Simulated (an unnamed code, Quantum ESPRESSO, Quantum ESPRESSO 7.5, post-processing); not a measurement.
# Ballistic transmission: C2 in line between two Rh chains

Wanted: the transmission near the Fermi level and the conductance of this junction: C2 in line between two Rh chains.

Main program and level: Quantum ESPRESSO 7.5; plane-wave DFT, PBE, GBRV ultrasoft pseudopotentials (cross-check by the unnamed code with PAW datasets).

Most raw output is cut from this account.

### 1. The structure

The cell holds 16 atoms: 14 Rh and 2 C. Its edges and angles: a = 7.500 Å, b = 7.500 Å, c = 34.671 Å, α = 90.0°, β = 90.0°, γ = 90.0°. Regions: left lead, 7 atoms (7 Rh); channel, 2 atoms (2 C); right lead, 7 atoms (7 Rh). Vacuum lies along a and b. The structure is stacked along c, and the current runs across the ab planes.

As a file:

```cif
data_structure
_symmetry_space_group_name_H-M 'P 1'
_symmetry_Int_Tables_number 1
_cell_length_a 7.5000
_cell_length_b 7.5000
_cell_length_c 34.6714
_cell_angle_alpha 90.000
_cell_angle_beta 90.000
_cell_angle_gamma 90.000
_cell_volume 1950.27
loop_
_atom_site_label
_atom_site_type_symbol
_atom_site_fract_x
_atom_site_fract_y
_atom_site_fract_z
_atom_site_occupancy
Rh1 Rh 0.50000 0.50000 0.00000 1
Rh2 Rh 0.50000 0.50000 0.06634 1
Rh3 Rh 0.50000 0.50000 0.13267 1
Rh4 Rh 0.50000 0.50000 0.19901 1
Rh5 Rh 0.50000 0.50000 0.26535 1
Rh6 Rh 0.50000 0.50000 0.33169 1
Rh7 Rh 0.50000 0.50000 0.39802 1
C8 C 0.50000 0.50000 0.44895 1
C9 C 0.50000 0.50000 0.48471 1
Rh10 Rh 0.50000 0.50000 0.53564 1
Rh11 Rh 0.50000 0.50000 0.60198 1
Rh12 Rh 0.50000 0.50000 0.66831 1
Rh13 Rh 0.50000 0.50000 0.73465 1
Rh14 Rh 0.50000 0.50000 0.80099 1
Rh15 Rh 0.50000 0.50000 0.86733 1
Rh16 Rh 0.50000 0.50000 0.93366 1
```

### 2. Ground state

One periodic cell holds a stretch of lead, the junction and more lead; the atoms stay as built.

The input, scf.in:

```
&control
  prefix = 'scf'
  outdir = './out'
  pseudo_dir = './pseudo'
  calculation = 'scf'
  tprnfor = .true.
/
&system
  ibrav = 0
  nat = 16
  ntyp = 2
  ecutwfc = 34
  ecutrho = 170
  occupations = 'smearing'
  smearing = 'mv'
  degauss = 0.01
/
&electrons
  conv_thr = 1e-07
  mixing_beta = 0.25
  electron_maxstep = 120
  mixing_mode = 'local-TF'
/
ATOMIC_SPECIES
  Rh  102.9055  rh_pbe_v1.4.uspp.F.UPF
  C   12.0110  c_pbe_v1.2.uspp.F.UPF
CELL_PARAMETERS angstrom
  7.50000000000000 0.00000000000000 0.00000000000000
  0.00000000000000 7.50000000000000 0.00000000000000
  0.00000000000000 0.00000000000000 34.67140000000000
ATOMIC_POSITIONS crystal
  Rh  0.500000000000 0.500000000000 0.000000000000
  Rh  0.500000000000 0.500000000000 0.066337096281
  Rh  0.500000000000 0.500000000000 0.132674192562
  Rh  0.500000000000 0.500000000000 0.199011288843
  Rh  0.500000000000 0.500000000000 0.265348385124
  Rh  0.500000000000 0.500000000000 0.331685481405
  Rh  0.500000000000 0.500000000000 0.398022577687
  C   0.500000000000 0.500000000000 0.448949278079
  C   0.500000000000 0.500000000000 0.484713625640
  Rh  0.500000000000 0.500000000000 0.535640326032
  Rh  0.500000000000 0.500000000000 0.601977422313
  Rh  0.500000000000 0.500000000000 0.668314518595
  Rh  0.500000000000 0.500000000000 0.734651614876
  Rh  0.500000000000 0.500000000000 0.800988711157
  Rh  0.500000000000 0.500000000000 0.867325807438
  Rh  0.500000000000 0.500000000000 0.933662903719
K_POINTS automatic
  1 1 3 0 0 0
```

Run with:

```
> OMP_NUM_THREADS=1 mpirun -n 4 pw.x -nk 1 -in scf.in > scf.out
```

This step gave:

- free energy: -32870.0353 eV
- Fermi energy: -2.699 eV

The run needed 27 iterations to bring the estimated error under 1e-07 Ry; the largest force on any atom, held or free, is 2.59 eV/Å.

### 3. Transmission with pwcond.x

prefixt takes both regions from one run: the lead from 0 to bdl, the scattering region from bdl to bds (units of alat). ikind = 1 puts the same lead on both sides. The program's T_tot counts both spins in a run without spin; the tables below give T per spin.

The input, cond.in:

```
&inputcond
  outdir = './out'
  prefixt = 'scf'
  tran_file = 'cond.dat'
  bdl = 0.6133333333
  bds = 4.6228533333
  ikind = 1
  ewind = 4.0
  epsproj = 1e-05
  nz1 = 7
  energy0 = 2.0
  denergy = -0.1
/
1
  0.00000000 0.00000000 1.00000000
41
```

Run with:

```
> OMP_NUM_THREADS=1 mpirun -n 4 pwcond.x -in cond.in > cond.out
```

Read from the output:

* lead channels at the Fermi level, one spin: 4
* transmission at the Fermi level, one spin: 2.332
* conductance: 2.332 G₀

Per spin. Table of open channels by energy, zero at the Fermi level:

```tsv
energy (eV)	open channels
-2.00	3
-1.90	3
-1.80	1
-1.70	3
-1.60	3
-1.50	3
-1.40	3
-1.20	3
-1.10	5
-1.00	5
-0.90	5
-0.80	6
-0.70	6
-0.60	6
-0.50	6
-0.40	6
-0.30	6
-0.20	6
-0.10	6
0.00	4
0.10	4
0.20	4
0.30	4
0.40	4
0.50	4
0.60	4
0.70	3
0.80	4
0.90	4
1.00	3
1.10	3
1.20	1
1.40	1
1.50	1
1.60	1
1.70	1
1.80	1
1.90	1
2.00	1
```

Per spin. Table of transmission by energy, zero at the Fermi level:

energy (eV), transmission and a bar:
```
    -2.00       2.11 ##########################
    -1.80       0.12 #
    -1.60       2.09 ##########################
    -1.40       2.07 ##########################
    -1.20       2.08 ##########################
    -1.00       2.13 ##########################
    -0.90       2.18 ###########################
    -0.70       2.27 ############################
    -0.50       2.27 ############################
    -0.30       2.28 ############################
    -0.10       2.32 #############################
     0.00       2.33 #############################
     0.10       2.33 #############################
     0.30       2.31 #############################
     0.50       2.31 #############################
     0.70       2.00 #########################
     0.90       2.34 #############################
     1.00       2.41 ##############################
     1.20       0.18 ##
     1.40       0.11 #
     1.60       0.08 
     1.80       0.07 
     2.00       0.06
```

The run is unpolarised; a magnetic state was not tried, may lie lower and would change T.

At no point does T exceed the number of channels. That doesn't clear the run: at some energies its lead has fewer channels than the second code's.

### 4. The open system, with nz1 = 3

How much does a setting matter? One run is repeated with a change.

cond.w.in, as its differences from the input of step 3:

```diff
@@ -3,3 +3,3 @@
   prefixt = 'scf'
-  tran_file = 'cond.dat'
+  tran_file = 'cond.w.dat'
   bdl = 0.6133333333
@@ -9,3 +9,3 @@
   epsproj = 1e-05
-  nz1 = 7
+  nz1 = 3
   energy0 = 2.0
```

Run with:

```
> OMP_NUM_THREADS=1 mpirun -n 4 pwcond.x -in cond.w.in > cond.w.out
```

The changed values were drawn from a wide range, not chosen for quality; the comparison shows what they did here together.

Beside the run it was changed from:

```tsv
quantity	this run	unchanged run	difference
transmission at the Fermi level, one spin	2.326	2.332	-0.0059
lead channels at the Fermi level, one spin	5	4	1
```

Over all energies T moves by up to 1.9, at -1.8 eV, where the two runs count unlike lead channels.

The physical values in this table move by up to 25 %.

### 5. Cross-check with the unnamed code

As a check, the same structure is run in the unnamed code.

Level of this step: plane-wave DFT, PBE, unnamed-code PAW (unnamed code).

The input, input.yaml:

```yaml
crystal:
  lattice:
    - [7.5, 0.0, 0.0]
    - [0.0, 7.5, 0.0]
    - [0.0, 0.0, 34.6714]
  atoms:
    - { symbol: Rh, position: [0.5, 0.5, 0.0] }
    - { symbol: Rh, position: [0.5, 0.5, 0.0663370963] }
    - { symbol: Rh, position: [0.5, 0.5, 0.1326741926] }
    - { symbol: Rh, position: [0.5, 0.5, 0.1990112888] }
    - { symbol: Rh, position: [0.5, 0.5, 0.2653483851] }
    - { symbol: Rh, position: [0.5, 0.5, 0.3316854814] }
    - { symbol: Rh, position: [0.5, 0.5, 0.3980225777] }
    - { symbol: C, position: [0.5, 0.5, 0.4489492781] }
    - { symbol: C, position: [0.5, 0.5, 0.4847136256] }
    - { symbol: Rh, position: [0.5, 0.5, 0.535640326] }
    - { symbol: Rh, position: [0.5, 0.5, 0.6019774223] }
    - { symbol: Rh, position: [0.5, 0.5, 0.6683145186] }
    - { symbol: Rh, position: [0.5, 0.5, 0.7346516149] }
    - { symbol: Rh, position: [0.5, 0.5, 0.8009887112] }
    - { symbol: Rh, position: [0.5, 0.5, 0.8673258074] }
    - { symbol: Rh, position: [0.5, 0.5, 0.9336629037] }
kpoints:
  mp_grid: { grid: [1, 1, 4] }
hamiltonian:
  xc: pbe
scf:
  occupations: { method: fermi_dirac, width: 0.1 }
  convergence: { dr2_threshold: 1.0e-08 }
output:
  transmission:
    leads: [[0, 1]]
    e_range: [-2.0, 2.0]
    de: 0.05
    kmesh: [1, 1]
    reduced_basis: true
  write_potential: true
  write_density: true
  volumetric_format: npy
```

Run with:

```
> dft run input.yaml --threads 4 --pin off --max-ram 8192MiB --backend cpu --events-out ev --progress --plain --runs-dir out
```

It took 42 s on 4 threads; peak memory 3.8 GiB.

This step gave:

* free energy: -90093.8043 eV
* energy at zero smearing: -90093.1157 eV
* smearing term TS: 1.377 eV
* Fermi energy: -2.559 eV
* symmetry operations: 16
* transmission at the Fermi level, one spin: 2.329
* step of the lead's Hamiltonian over a period: 9.6 meV

Per spin. Transmission against energy, zero at the Fermi level:

energy (eV), transmission and a bar:
```
    -2.00       2.11 ###########################
    -1.85       2.11 ###########################
    -1.70       2.10 ###########################
    -1.60       2.09 ###########################
    -1.45       2.08 ###########################
    -1.30       2.08 ###########################
    -1.15       2.09 ###########################
    -1.05       2.12 ###########################
    -0.90       2.20 ############################
    -0.75       2.25 #############################
    -0.60       2.25 #############################
    -0.50       2.26 #############################
    -0.35       2.28 #############################
    -0.20       2.30 #############################
    -0.05       2.32 ##############################
     0.00       2.33 ##############################
     0.05       2.33 ##############################
     0.15       2.34 ##############################
     0.20       2.34 ##############################
     0.35       2.33 ##############################
     0.50       2.31 ##############################
     0.60       2.31 ##############################
     0.75       2.31 ##############################
     0.90       2.32 ##############################
     1.05       2.16 ############################
     1.15       1.61 ####################
     1.30       0.14 #
     1.45       0.10 #
     1.60       0.08 
     1.70       0.08 
     1.85       0.07 
     2.00       0.06
```

Per spin. The open channels by energy, zero at the Fermi level:

```tsv
energy (eV)	open channels
-2.000	3
-1.800	3
-1.600	3
-1.400	3
-1.200	5
-1.000	5
-0.800	6
-0.600	6
-0.400	6
-0.200	6
0.000	4
0.200	4
0.400	4
0.600	4
0.800	4
1.000	3
1.200	1
1.400	1
1.600	1
1.800	1
2.000	1
```

The unnamed code finds T = 2.33 against pwcond's 2.33.

### 6. All levels side by side

All levels:

```tsv
step	T at the Fermi level (per spin)	conductance (G0)	r.m.s. T(E) from the first	CPU time of the step (s)	peak memory (GiB)
unnamed code	2.329	-	0	154.8	3.82
pwcond	2.332	2.332	0.3151	-	-
pwcond, changed setting	2.326	2.326	0.2399	-	-
```

Per spin. Table of transmission by energy, zero at the Fermi level:

```tsv
energy (eV)	unnamed code	pwcond	pwcond, changed setting
-2.00	2.11	2.11	2.11
-1.90	2.11	2.11	2.12
-1.70	2.10	2.10	2.10
-1.60	2.09	2.09	2.10
-1.40	2.08	2.07	2.08
-1.30	2.08	2.07	2.08
-1.20	2.09	2.08	2.08
-1.00	2.14	2.13	2.13
-0.90	2.20	2.18	2.17
-0.80	2.24	2.25	2.24
-0.60	2.25	2.27	2.26
-0.50	2.26	2.27	2.26
-0.30	2.28	2.28	2.27
-0.20	2.30	2.30	2.28
-0.10	2.31	2.32	2.32
0.00	2.33	2.33	2.33
0.10	2.34	2.33	2.33
0.20	2.34	2.32	2.32
0.30	2.33	2.31	2.31
0.50	2.31	2.31	2.30
0.60	2.31	2.33	2.31
0.80	2.31	2.32	2.30
0.90	2.32	2.34	2.31
1.00	2.29	2.41	2.34
1.20	0.171	0.177	1.66
1.30	0.136	0.137	0.146
1.40	0.113	0.113	0.118
1.60	0.0846	0.0835	0.0862
1.70	0.0756	0.0744	0.0765
1.90	0.0632	0.0620	0.0634
2.00	0.0588	0.0576	0.0589
```

### 7. Worked from the printed numbers

G = 2.33 × 77.48 µS = 181 µS a cell, a resistance of 5.54 kΩ.

### 8. Outcome

| Property | Result |
| --- | --- |
| conductance from T at the Fermi level, a cell (G₀ = 2e²/h) | 2.33 G₀ |
| lead channels per spin | 4.00 |
| the same conductance by the unnamed code | 2.33 G₀ |

**Reading.** The junction conducts 2.33 G₀ a cell at the Fermi level (PBE, GBRV ultrasoft). At the Fermi level the junction passes 58 % of what the leads offer. At the Fermi level pwcond and the unnamed code differ by 0.12 %, a close match. Over -2 to 2 eV, T lies between 0.058 and 2.4 per spin. pwcond's lead, cut out of the junction cell, has fewer channels than the unnamed code's near 0.7 and -1.8 eV, so its T is in doubt there. The geometry is as built, not relaxed, and the leads are short. The chain ran without spin polarisation; chains of d metals can be magnetic.

[Logs are printed without paths, hosts, clocks, repeated set-up lines and the standing remarks that a program may print on its own settings, such as how far it seeks lower states.]

[Hosts, paths, dates, database ids (printed as entryN), source tags and the programs' standing remarks are cut or masked in the printed files.]

[Maps of the electrostatic potential energy from the unnamed code leave out the sawtooth potential of an applied field or a dipole correction, so their vacuum need not be flat; planar profiles and work functions include it.]
